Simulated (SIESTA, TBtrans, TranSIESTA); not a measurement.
# Transport through K chain with two Al atoms in line, part 5 of 5

Wanted: T(E) and the current-voltage curve of K chain with two Al atoms in line. The current runs along the third cell vector; the first and last atoms are layers of the leads.

SIESTA 5.4.2, TranSIESTA 5.4.2 and TBtrans 5.4.2; PBEsol, numerical atomic orbitals (DZP), PseudoDojo norm-conserving files converted to PSML; Green functions with half-infinite leads (the session's first sound run).

So far. Step 13 (Self-consistent junction under bias, bias 1.5 V): The open region is not held to a fixed charge; it ends 0.15 electron under neutrality, which is much: levels can be shifted. The potential overshoots the leads' levels inside the junction. Step 14 (Transmission and current under bias, bias 1.5 V): The current is 11.8 μA for both spins, so I/V is 0.101 G0. TBtrans prints one spin, half of that. It rests on the potential of the step before, which overshoots the leads' levels, so it shares that doubt.

## 17. The junction at zero bias: weight = 0.01 and history = 6

This step: PBEsol, numerical atomic orbitals (DZP), PseudoDojo norm-conserving files converted to PSML; open system by non-equilibrium Green functions (TranSIESTA 5.4.2).

Changed here: weight 0.01, history 6. The mixing changes the road to self-consistency and should leave the result alone.

Input file DEV.fdf:

```
SystemLabel DEV
NumberOfAtoms 10
NumberOfSpecies 2
%block ChemicalSpeciesLabel
  1 19 K
  2 13 Al
%endblock ChemicalSpeciesLabel
LatticeConstant 1.0 Ang
%block LatticeVectors
  9.000000 0.000000 0.000000
  0.000000 9.000000 0.000000
  0.000000 0.000000 37.457800
%endblock LatticeVectors
AtomicCoordinatesFormat Ang
%block AtomicCoordinatesAndAtomicSpecies
  4.500000 4.500000 2.050000 1
  4.500000 4.500000 6.150000 1
  4.500000 4.500000 10.250000 1
  4.500000 4.500000 14.350000 1
  4.500000 4.500000 17.528900 2
  4.500000 4.500000 19.928900 2
  4.500000 4.500000 23.107800 1
  4.500000 4.500000 27.207800 1
  4.500000 4.500000 31.307800 1
  4.500000 4.500000 35.407800 1
%endblock AtomicCoordinatesAndAtomicSpecies
XC.Functional GGA
XC.Authors PBEsol
PAO.BasisSize DZP
PAO.EnergyShift 0.01 Ry
PAO.SplitNorm 0.15
Mesh.Cutoff 300 Ry
ElectronicTemperature 300 K
Spin non-polarized
MaxSCFIterations 200
SCF.MustConverge true
SCF.DM.Tolerance 0.002
SCF.H.Tolerance 0.03 eV
TS.SCF.DM.Tolerance 0.0001
TS.SCF.H.Tolerance 2.205e-04 Ry
SCF.Mixer.Method Pulay
SCF.Mixer.Weight 0.01
SCF.Mixer.History 6
WriteMullikenPop 1
%block kgrid.MonkhorstPack
  1 0 0 0.0
  0 1 0 0.0
  0 0 5 0.0
%endblock kgrid.MonkhorstPack
%block TS.Elecs
  Left
  Right
%endblock TS.Elecs
%block TS.Elec.Left
  HS ELEC.TSHS
  DM-init bulk
  chemical-potential Left
  semi-inf-direction -A3
  electrode-position 1
  bulk true
  Eta 0.0001 eV
  Out-of-core true
  tbt.Out-of-core false
%endblock TS.Elec.Left
%block TS.Elec.Right
  HS ELEC.TSHS
  DM-init bulk
  chemical-potential Right
  semi-inf-direction +A3
  electrode-position end -1
  bulk true
  Eta 0.0001 eV
  Out-of-core true
  tbt.Out-of-core false
%endblock TS.Elec.Right
%block TS.ChemPots
  Left
  Right
%endblock TS.ChemPots
%block TS.ChemPot.Left
  mu V/2
  contour.eq
    begin
      C-Left
      T-Left
    end
%endblock TS.ChemPot.Left
%block TS.Contour.C-Left
  part circle
  from -60.0 eV + V/2 to -10 kT + V/2
  points 40
  method g-legendre
%endblock TS.Contour.C-Left
%block TS.Contour.T-Left
  part tail
  from prev to inf
  points 10
  method g-fermi
%endblock TS.Contour.T-Left
%block TS.ChemPot.Right
  mu -V/2
  contour.eq
    begin
      C-Right
      T-Right
    end
%endblock TS.ChemPot.Right
%block TS.Contour.C-Right
  part circle
  from -60.0 eV - V/2 to -10 kT - V/2
  points 40
  method g-legendre
%endblock TS.Contour.C-Right
%block TS.Contour.T-Right
  part tail
  from prev to inf
  points 10
  method g-fermi
%endblock TS.Contour.T-Right
TS.Elecs.Neglect.Principal true
TS.Contours.Eq.Pole 2.5 eV
%block TS.Contours.nEq
  neq
%endblock TS.Contours.nEq
%block TS.Contour.nEq.neq
  part line
  from -|V|/2 - 5 kT to |V|/2 + 5 kT
  delta 0.02 eV
  method mid-rule
%endblock TS.Contour.nEq.neq
SaveElectrostaticPotential true
DM.UseSaveDM true
SolutionMethod transiesta
TS.Voltage 0 eV
TS.SCF.dQ.Converge false
TS.Contours.nEq.Eta 0.005 eV
```

Started as:

```bash
$ OMP_NUM_THREADS=1 mpirun -n 4 siesta DEV.fdf > main.v0.scf0.out
```

What it wrote:

```text
[...]
initatomlists: Number of atoms, orbitals, and projectors:     10    98   180
siesta: k-grid: Number of k-points = 3
ts: Voltage                                         =    0.0000 Volts
Attempting to read DM, EDM from TSDE file... Failed...
Attempting to read DM from file... Failed...
InitMesh: MESH = 96 x 96 x 400 = 3686400
[...]
iscf     Eharris(eV)        E_KS(eV)     FreeEng(eV)     dDmax    Ef(eV) dHmax(eV)
[...]
ts-scf:   10    -8219.153469    -8219.126018    -8219.126018  0.001770 -2.348803  0.003776
[...]
ts-q:    41.737    17.723     0.276    17.723     0.276  0.118E-01
ts-scf:   13    -8219.134119    -8219.133000    -8219.133000  0.000055 -2.348803  0.002608
[...]
SCF Convergence by DM+H criterion
max |DM_out - DM_in|         :     0.0000552741
max |H_out - H_in|      (eV) :     0.0026075994
     Q(TS) - Q(dev)          :     0.0118009802
SCF cycle converged after 13 iterations
Total charge                  [Q]  :     78.01180
Excess charge                [dQ]  :  1.18010E-02
siesta:         Total =   -6639.695821
siesta:         Fermi =      -2.348803
dhscf: Vacuum level (max, mean) =    0.738134    0.180501 eV
Job completed
```

Run time: 74 s. Hardware: 4 MPI ranks of Arm Neoverse V2, shared host; peak memory 1.3 GiB.

Numbers from this step:

```
excess charge of the open region : 0.0118 e
```

The open region is not held to a fixed charge; it ends 0.012 electron over neutrality, which is small. The largest force on an atom between the electrode layers and over 3 Å from them is 1.0 eV/Å, so this geometry lies well off its minimum at this level.

## 18. Transmission at zero bias: weight = 0.01 and history = 6

This step: PBEsol, numerical atomic orbitals (DZP), PseudoDojo norm-conserving files converted to PSML; open system by non-equilibrium Green functions (TBtrans 5.4.2).

Input file TBT.fdf:

```
TS.Voltage 0 eV
%block TBT.k
  1 0 0 0.0
  0 1 0 0.0
  0 0 1 0.0
%endblock TBT.k
%block TBT.Contour.line
  from -2.0125 eV to 2.0125 eV
  delta 0.025 eV
  method mid-rule
%endblock TBT.Contour.line
TBT.T.Bulk true
TBT.DOS.Gf true
TBT.T.Eig 3
TBT.Elecs.Eta 0.0001 eV
TBT.DOS.A true
TBT.Current.Orb true
%include DEV.fdf
```

Started as:

```bash
$ OMP_NUM_THREADS=1 mpirun -n 4 tbtrans TBT.fdf > main.v0.tbt0.out
```

What it wrote:

```text
[set-up: chosen lines alone; mixer, timer, moment and ruler lines and repeats of a warning are left out throughout]
                           *  WELCOME TO TBtrans  *
reinit: Reading from file TBT.fdf
reinit: System Label: DEV
tbt: Number of transport k-points = 1
tbt: Electronic temperature (reference)             =  300.0000 K
tbt: No applied bias
tbt:           >> Electrodes <<
tbt: >> Left
tbt:   Chemical shift                               =    0.000000 eV
tbt:   Electronic temperature                       =  300.000000 K
[...]
tbt:   Chemical shift                               =    0.000000 eV
tbt:   Electronic temperature                       =  300.000000 K
tbt:   Electrode self-energy imaginary Eta          =  0.1000E-03 eV
ts:              >> TBtrans contour <<
 Left principal cell is perfect!
 Right principal cell is perfect!
Region (6): [A]-device
  [ 3 -- 8 ]
  [ 1 -- 2 ]
  [ 3 -- 4 ]
  [ 9 -- 10 ]
  [ 7 -- 8 ]
Region (4): [TRI] device region
tbt: [memory] sum of electrode and sparse: 235.984 kB
tbt: Estimated file size of DEV.TBT.nc: 2.021 MB
[...]
Currents (ensure entire Fermi function window):
Left -> Right, V [V] / I [A]:  0.00000     V /  0.00000     A
Left -> Right, V [V] / P [W]:  0.00000     V /  0.00000     W
```

It took 0.67 s on 4 MPI ranks; peak memory 0.21 GiB.

This step gave:

```yaml
transmission_at_the_fermi_level: 0.6388
conductance: 0.6383 G₀
thermopower: 9.891 μV/K
```

One spin; set to 0 where a lead has no channel. Table of transmission by energy, zero at the Fermi level:

```csv
energy (eV),transmission
-2.000,0
-1.900,0
-1.800,0
-1.700,0
-1.600,0
-1.500,0
-1.400,0
-1.300,0
-1.200,0
-1.100,0
-1.000,0
-0.900,0
-0.800,0
-0.700,0
-0.600,0.958
-0.575,0.999
-0.500,0.953
-0.400,0.893
-0.300,0.847
-0.200,0.793
-0.100,0.723
0.000,0.639
0.100,0.551
0.200,0.469
0.300,0.398
0.400,0.342
0.500,0.299
0.600,0.265
0.700,0.240
0.800,0.221
0.900,0.206
1.000,0.193
1.100,0.179
1.200,0.164
1.300,0.144
1.400,0.115
1.500,0.0707
1.600,1.09
1.675,1.98
1.700,1.86
1.800,1.32
1.900,1.02
2.000,0.840
```

The conductance is 0.638 G0, within 0.5 % of that of the case first run. At the Fermi level one eigenchannel carries it, with T = 0.64.

## 19. Current against voltage, case weight 0.01, history 6

This step: PBEsol, numerical atomic orbitals (DZP), PseudoDojo norm-conserving files converted to PSML; open system by non-equilibrium Green functions (SIESTA post-processed).

Current through one cell, both spins against bias:

```csv
bias (V),self-consistent (μA),from the zero-bias transmission (μA)
0.000,0,0
0.250,13.8,12.3
0.500,28.7,24.6
```

## 20. Results

```json
{
  "conductance, first run": "0.638 G₀",
  "conductance, weight 0.01, history 6": "0.638 G₀",
  "current at 1.5 V, first run": "11.8 μA",
  "current at 0.5 V, weight 0.01, history 6": "28.7 μA"
}
```

The junction conducts 0.638 G0 at zero bias and carries 11.8 μA at 1.5 V. In the case first run the junction passes 64 % of what the lead's channels allow. At 1.5 V the self-consistent current is 0.19 times what the zero-bias transmission gives. The current falls with rising bias somewhere in the sweep (negative differential resistance); finite bands of thin leads often cause that. Under bias the potential overshoots the leads' levels inside the junction. The geometry stands as built, unrelaxed; at zero bias the first case bears forces up to 1.0 eV/Å on atoms away from the electrode layers. The open region's charge is off by over 0.1 electron in 2 of the runs shown, so levels there can be shifted. The leads are evenly spaced chains of single atoms, an idealisation: real ones can dimerise or buckle, and some carry moments. Of the session's 24 records, 7 are not shown: repeated electrode runs and relaxations, cycles of the same form as earlier ones, some side tests of settings, or summaries that rest on unsound runs.

[Logs are printed without paths, hosts, clocks, repeated set-up lines and the standing remarks that a program may print on its own settings, such as how far it seeks lower states.]

[Hosts, paths, dates, database ids (printed as entryN), source tags and the programs' standing remarks are cut or masked in the printed files.]

[The hand estimate by Mott's formula is printed only where it lies within 25 % of the full integral.]
